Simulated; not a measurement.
## What other settings do to the phonons of GeSe (model cell, started as NiAs type)

Which inputs matter for the phonons of GeSe (model cell, started as NiAs type), and which break the run?

Main program and level: unnamed code; DFT PBEsol, scalar-relativistic, plane waves, PAW; PAW set soft_1.

Most raw output is cut from this account.

The structure was built from a prototype and need not be the compound's stable phase.

## 1. Starting point

It takes space group P6_3/mmc (No. 194, hexagonal). Conventional cell: a = 3.833 Å, b = 3.833 Å, c = 6.893 Å, α = 90.00°, β = 90.00°, γ = 120.00°. Nearest to Ge lie 6 Se at 2.80 Å. Se has 6 Ge at 2.80 Å nearest. Farther neighbours and most contacts between anions are not listed.

## 2. Modes at Γ

The cell comes from relaxations at this level that are not shown. The zone centre comes first: it holds the modes that light can see, as far as symmetry allows. No field response is asked, since the mesh shows no gap.

File input.yaml:

```yaml
crystal:
  lattice:
    - [3.8334264189, -2.801e-06, 0.0]
    - [-1.9167107837, 3.3198460628, 0.0]
    - [0.0, 0.0, 6.892626447]
  atoms:
    - { symbol: Ge, position: [0.0, 0.0, 0.0] }
    - { symbol: Ge, position: [0.0, 0.0, 0.5] }
    - { symbol: Se, position: [0.3333333333, 0.6666666667, 0.25] }
    - { symbol: Se, position: [0.6666666667, 0.3333333333, 0.75] }
kpoints:
  mp_grid: { grid: [12, 12, 8] }
hamiltonian:
  xc: pbesol
  pseudopotentials: { kind: paw, paw: { folder: soft_1 }, xc_functional: pbe }
scf:
  occupations: { method: methfessel_paxton, width: 0.2 }
output:
  eigenvalues: true
phonons:
  method: dfpt
```

Run with:

```bash
$ dft run input.yaml --threads 4 --pin off --max-ram 10240MiB --backend cpu --events-out ev --progress --plain --runs-dir out
```

Wall time 2.4 min (4 threads of Arm Neoverse V1, shared host); peak memory 3.2 GiB; 9.1 min of CPU time.

Numbers from this step:

```yaml
volume_per_atom: 21.93 Å³
gap_on_the_k_mesh: 0 eV
sum_rule_residual_before_enforcement: 6.30e-5 eV/Å²
point_group: 6/mmm
highest_optical_mode_at_the_zone_centre_no_lo_to_term: 196.5 cm⁻¹
lowest_optical_zone_centre_mode: -90.35 cm⁻¹
```

Patterns of degenerate modes are one choice out of their space. The modes at Γ (shares of kinetic energy by element, %) (negative means imaginary):

```
mode  frequency (cm⁻¹)  symmetry  Ge %  Se %
   1             -90.3       A2u    52    48
   2               0.0  acoustic    48    52
   3               0.0  acoustic    48    52
   4               0.0  acoustic    48    52
   5              63.2       E2u   100     0
   6              63.2       E2u   100     0
   7              92.9       E1u    52    48
   8              92.9       E1u    52    48
   9             119.3       E2g     0   100
  10             119.3       E2g     0   100
  11             146.0       B1g     0   100
  12             196.5       B2u   100     0
```

Displacements in mode 1 (-90.3 cm⁻¹), the largest set to 1:
```
Ge1  0.00  0.00  1.00
Ge2  0.00  0.00  1.00
Se3  0.00  0.00 -0.92
Se4  0.00  0.00 -0.92
```

Displacements in mode 6 (63.2 cm⁻¹), the largest set to 1:
```
Ge1  1.00  0.00  0.00
Ge2 -1.00  0.00  0.00
Se3  0.00  0.00  0.00
Se4  0.00  0.00  0.00
```

Before it was imposed, the acoustic sum rule was missed by 6.3e-5 eV/Å². Small misses are needed for a sound result but don't prove that mesh and cutoff are converged. The lowest optical mode is imaginary, 90.3i cm⁻¹, so the energy falls along it.

## 3. Phonons on a q mesh

Stability and thermal properties need the whole zone. Linear response on a 3×3×2 q mesh gives force constants as far as a supercell of that size would.

Edit input.yaml of step 2 so:

```diff
@@ -21 +21,9 @@
   method: dfpt
+  qmesh: [3, 3, 2]
+  temperatures: { t_max: 1000, t_step: 50 }
+  qpath:
+    path:
+      - [[0.0, 0.0, 0.0], [0.5, 0.0, 0.0], [0.33333333, 0.33333333, 0.0], [0.0, 0.0, 0.0], [0.0, 0.0, 0.5], [0.5, 0.0, 0.5], [0.33333333, 0.33333333, 0.5], [0.0, 0.0, 0.5]]
+      - [[0.5, 0.0, 0.5], [0.5, 0.0, 0.0]]
+      - [[0.33333333, 0.33333333, 0.5], [0.33333333, 0.33333333, 0.0]]
+    npoints: 10
```

Wall time 30 min (4 threads); peak memory 6.8 GiB; 1.9 h of CPU time.

Numbers from this step:

```yaml
sum_rule_residual_before_enforcement: 9.82e-6 eV/Å²
lowest_frequency_on_the_path: -90.35 cm⁻¹
highest_frequency_on_the_path_or_at_a_solved_wavevector: 208 cm⁻¹
lowest_mode_on_the_q_mesh_acoustic_modes_at_gamma_apart: -90.35 cm⁻¹
```

Frequencies (cm⁻¹) solved at each irreducible wavevector; negative means imaginary. Frequencies by wavevector, by row:

```
q in reciprocal lattice units  star  mode 1  mode 2  mode 3  mode 4  mode 10  mode 11  mode 12
                        0 0 0     1   -90.3       0       0       0    119.3    146.1    196.5
                     0 0 -0.5     1    56.9    56.9    56.9    56.9    107.2    185.1    185.1
                   0 0.3333 0     6   -46.4    45.6      58      73      127      133    173.1
                0 0.3333 -0.5     6    65.5    65.5    68.2    68.2    129.9    147.1    147.1
              0.3333 0.3333 0     2    40.5      62    83.2    83.2    126.2    132.5    132.5
           0.3333 0.3333 -0.5     2    -6.5    -6.5    69.7    69.7    131.9      133      133
```

Symmetry leaves 6 wavevectors to solve. The lowest mode among them, the acoustic zeros apart, lies at Γ and is imaginary, 90.3i cm⁻¹, so the energy falls along it.

## 4. Test: Raman by displacements

The change under test: Raman by displacements. Against the base run the input also has a cap on SCF iterations.

This step: DFT PBEsol, scalar-relativistic, plane waves, PAW.

input.yaml, the sections that differ from step 3:

```yaml
scf:
  occupations: { method: methfessel_paxton, width: 0.2 }
  max_iter: 90
phonons:
  method: fd
  supercell: [1, 1, 1]
  raman: true
# crystal, kpoints, hamiltonian, output: as in step 3
```

Wall time 0.03 s (4 threads); peak memory 0.03 GiB.

The program refused the input before any cycle.

The program's message: “Error: invalid value for `phonons.raman`: set with method: fd — Raman tensors are formed of the response to a field inside a basis, which finite displacements do not solve; remove raman or use method: …”

The fault put into the input: Raman tensors asked of finite displacements.

## 5. Test: Fermi-Dirac smearing 0.025 eV

The change under test: Fermi-Dirac smearing 0.025 eV. Smearing changes how the states near the Fermi level or the gap screen a displacement. Against the base run the input also has a 2×2×2 q mesh.

This step: DFT PBEsol, scalar-relativistic, plane waves, PAW; PAW set soft_1.

input.yaml, the sections that differ from step 4:

```yaml
scf:
  occupations: { method: fermi_dirac, width: 0.025 }
phonons:
  method: dfpt
  qmesh: [2, 2, 2]
  temperatures: { t_max: 1000, t_step: 50 }
  qpath:
    path:
      - [[0.0, 0.0, 0.0], [0.5, 0.0, 0.0], [0.33333333, 0.33333333, 0.0], [0.0, 0.0, 0.0], [0.0, 0.0, 0.5], [0.5, 0.0, 0.5], [0.33333333, 0.33333333, 0.5], [0.0, 0.0, 0.5]]
      - [[0.5, 0.0, 0.5], [0.5, 0.0, 0.0]]
      - [[0.33333333, 0.33333333, 0.5], [0.33333333, 0.33333333, 0.0]]
    npoints: 10
# crystal, kpoints, hamiltonian, output: as in step 4
```

The job ended after 6.6 min (4 threads; peak memory 4.1 GiB).

The run was cut off at the time limit after its SCF cycle had converged; no result of it is taken.

The program's message: “Warning:”

## 6. Summary of results

```json
{
  "highest optical mode at the zone centre (no LO-TO term), base": "196 cm⁻¹",
  "lowest optical zone-centre mode, base": "-90.3 cm⁻¹"
}
```

**Reading.** With Raman by displacements the run was refused at the start: Raman tensors asked of finite displacements. With Fermi-Dirac smearing 0.025 eV the run was stopped at its time limit after 399 s, which says nothing on the setting. The base run itself has imaginary modes: it ran to its end, but the structure is not a minimum. With no gap, or one that is small against the smearing, the frequencies hang on the k mesh and the smearing, most of all near Kohn anomalies. The PAW files were made for PBE and serve the other functionals too. The starting cell was built on a prototype and not taken from a measurement, so the phase need not exist. These are harmonic frequencies at zero temperature: anharmonic shifts, linewidths and thermal expansion are left out.

[Logs are printed without paths, hosts, clocks, repeated set-up lines and the standing remarks that a program may print on its own settings, such as how far it seeks lower states.]

[Hosts, paths, dates, database ids (printed as entryN), source tags and the programs' standing remarks are cut or masked in the printed files.]
